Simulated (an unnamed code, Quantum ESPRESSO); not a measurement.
# Mode couplings of Nb (Im-3m) in a second program

What λ does ph.x give for Nb (Im-3m), and how does it hang on the broadening?

Program: the unnamed code and Quantum ESPRESSO 7.5. Level of theory: DFT PBE, scalar-relativistic, plane waves, PAW, in the first sound run; inputs show where later runs differ. Results are calculated unless marked as measured.

## Step 1: Set-up

The structure is cubic, space group Im-3m (No. 229). Conventional cell: a = 3.328 Å, b = 3.328 Å, c = 3.328 Å, α = 90.00°, β = 90.00°, γ = 90.00°. Nb has 8 Nb at 2.88 Å nearest.

Coordinates:

```cif
data_structure
_symmetry_space_group_name_H-M 'P 1'
_symmetry_Int_Tables_number 1
_cell_length_a 2.8820
_cell_length_b 2.8820
_cell_length_c 2.8820
_cell_angle_alpha 109.471
_cell_angle_beta 109.471
_cell_angle_gamma 109.471
_cell_volume 18.43
loop_
_atom_site_label
_atom_site_type_symbol
_atom_site_fract_x
_atom_site_fract_y
_atom_site_fract_z
_atom_site_occupancy
Nb1 Nb 0.00000 0.00000 0.00000 1
```

## Step 2: Relaxing cell and atoms

The structure is brought to rest under this functional.

Input file input.yaml:

```yaml
crystal:
  lattice:
    - [-1.66395, 1.66395, 1.66395]
    - [1.66395, -1.66395, 1.66395]
    - [1.66395, 1.66395, -1.66395]
  atoms:
    - { symbol: Nb, position: [0.0, 0.0, 0.0] }
kpoints:
  mp_grid: { grid: [12, 12, 12] }
hamiltonian:
  xc: pbe
scf:
  occupations: { method: gaussian, width: 0.1 }
output:
  forces: true
  stress: true
  eigenvalues: true
relax:
  adjacent_minimum: "off"
  f_tol: 0.005
  max_steps: 80
  cell: { stress_tol: 0.05 }
```

Run with:

```
$ dft run input.yaml --threads 4 --pin off --max-ram 8192MiB --backend cpu --events-out ev --progress --plain --runs-dir out
```

Numbers of over 12 decimals in the logs are rounded to 6 here.

Output:

```text
[the first part of the log is left out]
  E_local      = -696.784947  (includes V_loc(G=0)·N_el)
  E_nonlocal   = 119.895321
  E_hartree    = 216.879003
  E_xc         = -175.684766
  E_vxc        = -213.145347  (∫ρ·V_xc dr)
  E_paw        = -3073.412895  (= ΣΔE_a)
  E_vpaw       = -107.675315  (= ΣTr[D̂ρ^β])
  E_aug_tail   = 0.000006  (compensation charges beyond the density's cutoff)
  E_ewald      = -1338.173795
  E_smearing   = -0.005052  (= −TS)
  E_closure    = -0.000000  (closes the sum)
  Σ components = -4552.298478   (vs F -4552.298478, Δ=0.00e0)
--- Forces (eV/Å), atoms counted from 1 ---
  atom   1  Nb    -0.00000000     0.00000000     0.00000000
  max |Σ_I F_I| component: 1.09e-31 eV/Å
--- Stress (GPa, compression-positive) ---
        0.003936      -0.000000       0.000000
        0.000000       0.003936      -0.000000
       -0.000000       0.000000       0.003936
  P = ⅓ Tr σ = 0.0039 GPa (0.039 kbar)
--- Band table (eV; the first three rows and the last of 72) ---
  k-point 0: bands = ["-36.6892", "-12.0135", "-12.0135", "-12.0135", "11.7585", "18.0219", "18.0219", "18.0219", "20.9117", "20.9117", "31.7769"]
  k-point 1: bands = ["-36.6734", "-12.1096", "-12.0428", "-12.0143", "12.0404", "17.8496", "17.9761", "18.2936", "20.6616", "20.9136", "32.0000"]
  k-point 2: bands = ["-36.6299", "-12.3667", "-12.1219", "-12.0164", "12.7954", "17.4164", "17.7629", "19.0856", "20.3334", "20.9472", "32.3538"]
  k-point 71: bands = ["-36.2791", "-12.9269", "-12.9269", "-12.9269", "13.9660", "13.9660", "23.2204", "23.2204", "23.2204", "26.6766", "26.6766"]
--- Relaxed structure (4 steps of the walk, 3 accepted, 1 SCFs on fresh bases) ---
  F+E_penalty+E_count = -4552.29847826 eV   max|allowed force component| = 0.000e0 eV/Å   (the final SCF, on the basis selected at the relaxed cell)
  cell:  # Å, volume = 18.1171 Å³
    - [-1.654535, 1.654535, 1.654535]
    - [1.654535, -1.654535, 1.654535]
    - [1.654535, 1.654535, -1.654535]
  atoms:
    - { symbol: Nb, position: [0.0, 0.0, 0.0] }
```

Run time: 2.4 s. Hardware: 4 threads of Intel Xeon Platinum 8175M at 2.50GHz (Skylake/Cascade Lake), shared host; peak memory 0.36 GiB.

Relaxation path:

```csv
step,energy less that of the first step (eV),largest force component (eV/Å),pressure (GPa),volume (Å³)
1,0.0000,0.0000,-2.90,18.43
2,0.0141,0.0000,7.79,17.39
3,-0.0029,0.0000,-0.17,18.13
4,-0.0029,0.0000,0.00,18.12
5,-0.0028,0.0000,0.00,18.12
```

The log counts 1 steps on a newly chosen plane-wave basis, not all of them marked here; energy and pressure can jump at such steps. Relaxation step 2 was tried and not accepted.

```csv
"conventional cell, symmetrised",before,after,change
a (Å),3.328,3.309,-0.6 %
b (Å),3.328,3.309,-0.6 %
c (Å),3.328,3.309,-0.6 %
volume (Å³/atom),18.43,18.12,-1.7 %
```

Final coordinates:

```xyz
1
Lattice="-1.6545 1.6545 1.6545 1.6545 -1.6545 1.6545 1.6545 1.6545 -1.6545" Properties=species:S:1:pos:R:3 pbc="T T T"
Nb    0.0000    0.0000    0.0000
```

Numbers from this step:

```yaml
pressure: 0.003936 GPa
volume_per_atom: 18.12 Å³
metallic_on_mesh: yes
gap_on_the_k_mesh: 0 eV
```

The largest force is now zero by symmetry and the largest stress component 0.0039 GPa.

## Step 3: Ground state with pw.x

ph.x needs a tightly converged ground state on the same k mesh; the cell is that of the step before.

This step: DFT PBE, scalar-relativistic, plane waves, GBRV ultrasoft pseudopotentials (Quantum ESPRESSO 7.5).

Input file pw.in:

```
&control
   calculation = 'scf'
   prefix = 'x'
   outdir = './tmp'
   pseudo_dir = './pseudo'
   tprnfor = .true.
   tstress = .true.
/
&system
   ibrav = 0
   nat = 1
   ntyp = 1
   ecutwfc = 45.0
   ecutrho = 360.0
   occupations = 'smearing'
   smearing = 'fd'
   degauss = 0.00734986
   nbnd = 14
/
&electrons
   conv_thr = 1.0d-11
   mixing_beta = 0.5
/
ATOMIC_SPECIES
 Nb     92.9064  Nb.upf
CELL_PARAMETERS angstrom
    -1.654534806    1.654534806    1.654534806
     1.654534806   -1.654534806    1.654534806
     1.654534806    1.654534806   -1.654534806
ATOMIC_POSITIONS crystal
 Nb     0.000000000   0.000000000   0.000000000
K_POINTS automatic
 12 12 12 0 0 0
```

Run with:

```
$ OMP_NUM_THREADS=1 mpirun -n 4 pw.x -nk 4 -in pw.in > pw.x.log
```

Output:

```text
Program PWSCF v.7.5

     This program is part of the open-source Quantum ESPRESSO suite
     for quantum simulation of materials; please cite
         "P. Giannozzi et al., J. Phys.:Condens. Matter 21 395502 (2009);
         "P. Giannozzi et al., J. Phys.:Condens. Matter 29 465901 (2017);
         "P. Giannozzi et al., J. Chem. Phys. 152 154105 (2020);
     in publications or presentations arising from this work. More details at

     Message from routine setup:
     using ibrav=0 with symmetry is DISCOURAGED, use correct ibrav instead

     G-vector sticks info
     --------------------
     sticks:   dense  smooth     PW     G-vecs:    dense   smooth      PW
     Sum         797     399    159                14171     5017    1253

     Using Slab Decomposition

     bravais-lattice index     =            0
     lattice parameter (alat)  =       5.4155  a.u.
     unit-cell volume          =     122.2600 (a.u.)^3
     number of atoms/cell      =            1
     number of atomic types    =            1
     number of electrons       =        13.00
     number of Kohn-Sham states=           14
     kinetic-energy cutoff     =      45.0000  Ry
     charge density cutoff     =     360.0000  Ry
     scf convergence threshold =      1.0E-11
     mixing beta               =       0.5000
     number of iterations used =            8  plain     mixing
     Exchange-correlation= SLA  PW   PBE  PBE
                           (   1   4   3   4   0   0   0)

     celldm(1)=   5.415461  celldm(2)=   0.000000  celldm(3)=   0.000000
     celldm(4)=   0.000000  celldm(5)=   0.000000  celldm(6)=   0.000000

     crystal axes: (cart. coord. in units of alat)
               a(1) = (  -0.577350   0.577350   0.577350 )
               a(2) = (   0.577350  -0.577350   0.577350 )
               a(3) = (   0.577350   0.577350  -0.577350 )

     reciprocal axes: (cart. coord. in units 2 pi/alat)
               b(1) = ( -0.000000  0.866025  0.866025 )
               b(2) = (  0.866025 -0.000000  0.866025 )
               b(3) = (  0.866025  0.866025  0.000000 )

     PseudoPot. # 1 for Nb read from file:
     ./pseudo/Nb.upf
     Pseudo is Ultrasoft + core correction, Zval = 13.0
     Using radial grid of  887 points,  6 beta functions with:
                l(1) =   0
                l(2) =   0
                l(3) =   1
                l(4) =   1
                l(5) =   2
                l(6) =   2
     Q(r) pseudized with  6 coefficients,  rinner =    1.000   1.000   1.000
                                                       1.000   1.000

     atomic species   valence    mass     pseudopotential
     Nb               13.00    92.90640     Nb( 1.00)

     48 Sym. Ops., with inversion, found

   Cartesian axes

     site n.     atom                  positions (alat units)
         1        Nb     tau(   1) = (   0.0000000   0.0000000   0.0000000  )

     number of k points=    72  Fermi-Dirac smearing, width (Ry)=  0.0073
                       cart. coord. in units 2pi/alat
        k(    1) = (   0.0000000   0.0000000   0.0000000), wk =   0.0011574
        k(    2) = (   0.0721688   0.0721688   0.0000000), wk =   0.0138889
        k(    3) = (   0.1443376   0.1443376   0.0000000), wk =   0.0138889
        k(    4) = (   0.2165064   0.2165064   0.0000000), wk =   0.0138889
        k(    5) = (   0.2886751   0.2886751   0.0000000), wk =   0.0138889
        k(    6) = (   0.3608439   0.3608439   0.0000000), wk =   0.0138889
        k(    7) = (  -0.4330127  -0.4330127   0.0000000), wk =   0.0069444
        k(    8) = (   0.1443376   0.0721688   0.0721688), wk =   0.0277778
        k(    9) = (   0.2165064   0.1443376   0.0721688), wk =   0.0555556
        k(   10) = (   0.2886751   0.2165064   0.0721688), wk =   0.0555556
        k(   11) = (   0.3608439   0.2886751   0.0721688), wk =   0.0555556
        k(   12) = (   0.4330127   0.3608439   0.0721688), wk =   0.0555556
        k(   13) = (   0.2886751   0.1443376   0.1443376), wk =   0.0277778
        k(   14) = (   0.3608439   0.2165064   0.1443376), wk =   0.0555556
        k(   15) = (   0.4330127   0.2886751   0.1443376), wk =   0.0555556
        k(   16) = (   0.5051815   0.3608439   0.1443376), wk =   0.0277778
[...]
k(   65) = (  -0.7216878  -0.1443376  -0.1443376), wk =   0.0092593
        k(   66) = (  -0.0000000  -0.0000000   0.5773503), wk =   0.0069444
        k(   67) = (   0.0000000  -0.0721688   0.6495191), wk =   0.0277778
        k(   68) = (  -0.8660254  -0.1443376  -0.1443376), wk =   0.0138889
        k(   69) = (  -0.7938566  -0.0721688  -0.1443376), wk =   0.0277778
        k(   70) = (   0.0000000   0.0000000   0.7216878), wk =   0.0069444
        k(   71) = (  -0.8660254  -0.0721688  -0.0721688), wk =   0.0138889
        k(   72) = (  -0.8660254  -0.8660254  -0.8660254), wk =   0.0011574

     Dense  grid:    14171 G-vectors     FFT dimensions: (  36,  36,  36)

     Smooth grid:     5017 G-vectors     FFT dimensions: (  24,  24,  24)

     Initial potential from superposition of free atoms

     starting charge      12.9973, renormalised to      13.0000
     Starting wfcs are   13 randomized atomic wfcs +    1 random wfcs

     Self-consistent Calculation

     iteration #  1     ecut=    45.00 Ry     beta= 0.50
     Davidson diagonalization with overlap
     ethr =  1.00E-02,  avg # of iterations =  4.5

     Threshold (ethr) on eigenvalues was too large:
     Diagonalizing with lowered threshold

     Davidson diagonalization with overlap
     ethr =  6.94E-04,  avg # of iterations =  1.3

     total energy              =    -117.92323851 Ry
     estimated scf accuracy    <       0.09047137 Ry

     iteration #  2     ecut=    45.00 Ry     beta= 0.50
     Davidson diagonalization with overlap
     ethr =  6.96E-04,  avg # of iterations =  1.7

     total energy              =    -117.93481776 Ry
     estimated scf accuracy    <       0.00379459 Ry

     iteration #  3     ecut=    45.00 Ry     beta= 0.50
     Davidson diagonalization with overlap
     ethr =  2.92E-05,  avg # of iterations =  2.4

     total energy              =    -117.93516664 Ry
     estimated scf accuracy    <       0.00043486 Ry

     iteration #  4     ecut=    45.00 Ry     beta= 0.50
     Davidson diagonalization with overlap
     ethr =  3.35E-06,  avg # of iterations =  2.2

     total energy              =    -117.93518247 Ry
     estimated scf accuracy    <       0.00000578 Ry

     iteration #  5     ecut=    45.00 Ry     beta= 0.50
     Davidson diagonalization with overlap
[...]
21.7019  23.5007  29.8461  30.5366  35.4130  39.3874

          k =-0.4330-0.4330 0.0000 (   630 PWs)   bands (ev):

   -36.2765 -13.1715 -12.2605 -11.8523  14.1549  16.2065  20.1029  21.1345
    21.8104  24.1778  29.4293  29.8423  34.4006  38.7184

          k = 0.1443 0.0722 0.0722 (   629 PWs)   bands (ev):

   -36.4719 -12.1122 -11.9016 -11.8639  12.7501  17.8183  17.9186  19.0677
    20.5009  21.1910  32.6470  33.3145  33.5121  39.0083

          k = 0.2165 0.1443 0.0722 (   622 PWs)   bands (ev):

   -36.4202 -12.3976 -11.9970 -11.8755  13.6245  17.3491  17.5994  20.1315
    20.3229  21.3613  32.8523  33.8739  34.6767  38.4235

          k = 0.2887 0.2165 0.0722 (   624 PWs)   bands (ev):

   -36.3600 -12.7120 -12.1174 -11.8811  14.3698  16.8541  17.6113  20.5144
    21.5360  21.6260  31.7641  33.0460  36.4460  38.0429

          k = 0.3608 0.2887 0.0722 (   625 PWs)   bands (ev):

   -36.3073 -12.9749 -12.2216 -11.8851  14.4959  16.4826  18.4223  20.9028
    21.7645  23.1874  30.5092  31.3326  35.7757  38.7442

          k = 0.4330 0.3608 0.0722 (   621 PWs)   bands (ev):

   -36.2766 -13.1232 -12.2812 -11.8874  14.3752  16.2859  19.3506  21.0513
    22.0353  24.3748  29.6982  30.0441  34.3019  38.8516

          k = 0.2887 0.1443 0.1443 (   626 PWs)   bands (ev):

   -36.3682 -12.6416 -12.0923 -11.9216  14.4783  17.0095  17.2108  20.2380
    21.4959  21.7132  32.5068  33.3966  35.3763  37.4571

          k = 0.3608 0.2165 0.1443 (   624 PWs)   bands (ev):

   -36.3156 -12.8594 -12.2317 -11.9431  15.0007  16.6300  17.4264  20.5005
    21.8320  23.2605  31.1161  32.5333  35.2223  36.7120

          k = 0.4330 0.2887 0.1443 (   621 PWs)   bands (ev):

   -36.2767 -13.0069 -12.3477 -11.9526  14.9573  16.4419  18.1442  20.8595
    21.9979  24.8882  29.7523  31.1466  33.9723  38.2308

          k = 0.5052 0.3608 0.1443 (   618 PWs)   bands (ev):

   -36.2625 -13.0588 -12.3919 -11.9555  14.8764  16.3821  18.5333  20.9502
    22.1868  25.6774  28.9888  30.5942  33.5313  38.5814

          k = 0.4330 0.2165 0.2165 (   625 PWs)   bands (ev):

[...]
k =-0.0000-0.0000 0.1443 (   623 PWs)   bands (ev):

[...]
k = 0.0000-0.0722 0.2165 (   625 PWs)   bands (ev):

[...]
k = 0.0000-0.1443 0.2887 (   624 PWs)   bands (ev):

[...]
k = 0.0722-0.0722 0.2887 (   620 PWs)   bands (ev):

[...]
k =-0.0000-0.2165 0.3608 (   627 PWs)   bands (ev):

[...]
k = 0.0722-0.1443 0.3608 (   624 PWs)   bands (ev):

[...]
k = 0.0000-0.2887 0.4330 (   621 PWs)   bands (ev):

[...]
k = 0.0722-0.2165 0.4330 (   625 PWs)   bands (ev):

[...]
k = 0.1443-0.1443 0.4330 (   625 PWs)   bands (ev):

[...]
k =-0.8660-0.3608-0.3608 (   616 PWs)   bands (ev):

[...]
k =-0.7939-0.2887-0.3608 (   618 PWs)   bands (ev):

[...]
k =-0.7217-0.2165-0.3608 (   619 PWs)   bands (ev):

[...]
k =-0.7217-0.2887-0.2887 (   613 PWs)   bands (ev):

[...]
k =-0.6495-0.2165-0.2887 (   621 PWs)   bands (ev):

[...]
k = 0.2887 0.2887 0.2887 (   619 PWs)   bands (ev):

[...]
k = 0.3608 0.3608 0.2887 (   624 PWs)   bands (ev):

[...]
k = 0.4330 0.4330 0.2887 (   622 PWs)   bands (ev):

[...]
k = 0.0000 0.0000 0.2887 (   615 PWs)   bands (ev):

[...]
k = 0.4330 0.3608 0.3608 (   629 PWs)   bands (ev):

[...]
k = 0.0000-0.0722 0.3608 (   617 PWs)   bands (ev):

[...]
k =-0.0000-0.1443 0.4330 (   620 PWs)   bands (ev):

[...]
k = 0.0722-0.0722 0.4330 (   621 PWs)   bands (ev):

[...]
k = 0.0000-0.2165 0.5052 (   624 PWs)   bands (ev):

[...]
k = 0.0722-0.1443 0.5052 (   621 PWs)   bands (ev):

[...]
k =-0.8660-0.2887-0.2887 (   636 PWs)   bands (ev):

[...]
k =-0.7939-0.2165-0.2887 (   624 PWs)   bands (ev):

[...]
k =-0.7217-0.1443-0.2887 (   625 PWs)   bands (ev):

[...]
k =-0.7217-0.2165-0.2165 (   618 PWs)   bands (ev):

[...]
k = 0.4330 0.4330 0.4330 (   604 PWs)   bands (ev):

[...]
k = 0.0000 0.0000 0.4330 (   619 PWs)   bands (ev):

[...]
k =-0.0000-0.0722 0.5052 (   622 PWs)   bands (ev):

[...]
k = 0.0000-0.1443 0.5774 (   626 PWs)   bands (ev):

[...]
k = 0.0722-0.0722 0.5774 (   621 PWs)   bands (ev):

[...]
k =-0.8660-0.2165-0.2165 (   620 PWs)   bands (ev):

[...]
k =-0.7939-0.1443-0.2165 (   624 PWs)   bands (ev):

[...]
k =-0.7217-0.1443-0.1443 (   628 PWs)   bands (ev):

   -36.1667 -12.7907 -12.7907 -12.3646  15.2518  15.2518  18.6399  22.1589
[...]
k =-0.0000-0.0000 0.5774 (   623 PWs)   bands (ev):

   -36.1980 -12.7174 -12.5184 -12.5184  15.3602  15.4968  20.0397  20.0397
[...]
k = 0.0000-0.0722 0.6495 (   634 PWs)   bands (ev):

   -36.1634 -12.8089 -12.6027 -12.5457  14.9127  15.1761  20.3742  20.6063
[...]
k =-0.8660-0.1443-0.1443 (   636 PWs)   bands (ev):

   -36.1507 -12.8600 -12.6333 -12.5371  14.7629  15.0358  20.3855  20.7360
    23.5941  26.5308  28.2735  29.8545  36.5559  37.1962

          k =-0.7939-0.0722-0.1443 (   637 PWs)   bands (ev):

   -36.1409 -12.8059 -12.7165 -12.5613  14.6644  14.7922  20.4784  21.9723
    23.0486  26.5724  28.7143  28.8984  36.8092  37.6350

          k = 0.0000 0.0000 0.7217 (   638 PWs)   bands (ev):

   -36.1314 -12.7552 -12.6891 -12.6891  14.4627  14.6177  21.9013  21.9013
    22.9065  25.5856  28.9955  28.9955  36.3181  38.0198

          k =-0.8660-0.0722-0.0722 (   638 PWs)   bands (ev):

   -36.1196 -12.7811 -12.7204 -12.6950  14.3290  14.3810  22.2627  22.4225
    23.4620  26.8078  27.4563  28.0080  37.0031  37.9501

          k =-0.8660-0.8660-0.8660 (   610 PWs)   bands (ev):

   -36.1081 -12.7518 -12.7518 -12.7518  14.1574  14.1574  23.4146  23.4146
    23.4146  26.8661  26.8661  26.8661  36.3300  38.3513

     the Fermi energy is    17.8493 ev

!    total energy              =    -117.93518501 Ry
     estimated scf accuracy    <          1.8E-12 Ry
     smearing contrib. (-TS)   =      -0.00316647 Ry
     internal energy E=F+TS    =    -117.93201854 Ry

     The total energy is F=E-TS. E is the sum of the following terms:
     one-electron contribution =     -16.14129628 Ry
     hartree contribution      =      15.00220579 Ry
     xc contribution           =     -18.43896822 Ry
     ewald contribution        =     -98.35395984 Ry

     convergence has been achieved in   9 iterations

     Forces acting on atoms (cartesian axes, Ry/au):

     atom    1 type  1   force =     0.00000000    0.00000000    0.00000000

     Total force =     0.000000     Total SCF correction =     0.000000

     Computing stress (Cartesian axis) and pressure

          total   stress  (Ry/bohr**3)                   (kbar)     P=       -3.97
  -0.00002698   0.00000000   0.00000000           -3.97        0.00        0.00
   0.00000000  -0.00002698   0.00000000            0.00       -3.97        0.00
   0.00000000   0.00000000  -0.00002698            0.00        0.00       -3.97

     Writing all to output data dir ./tmp/x.save/ :
     XML data file, charge density, pseudopotentials, collected wavefunctions

   JOB DONE.
```

This step gave:

```
pressure : -0.397 GPa
```

With these potentials, mesh and smearing the cell is at -0.40 GPa.

[end of part 1 of 5]

[Logs are printed without paths, hosts, clocks, repeated set-up lines and the standing remarks that a program may print on its own settings, such as how far it seeks lower states.]

[Hosts, paths, dates, database ids (printed as entryN), source tags and the programs' standing remarks are cut or masked in the printed files.]
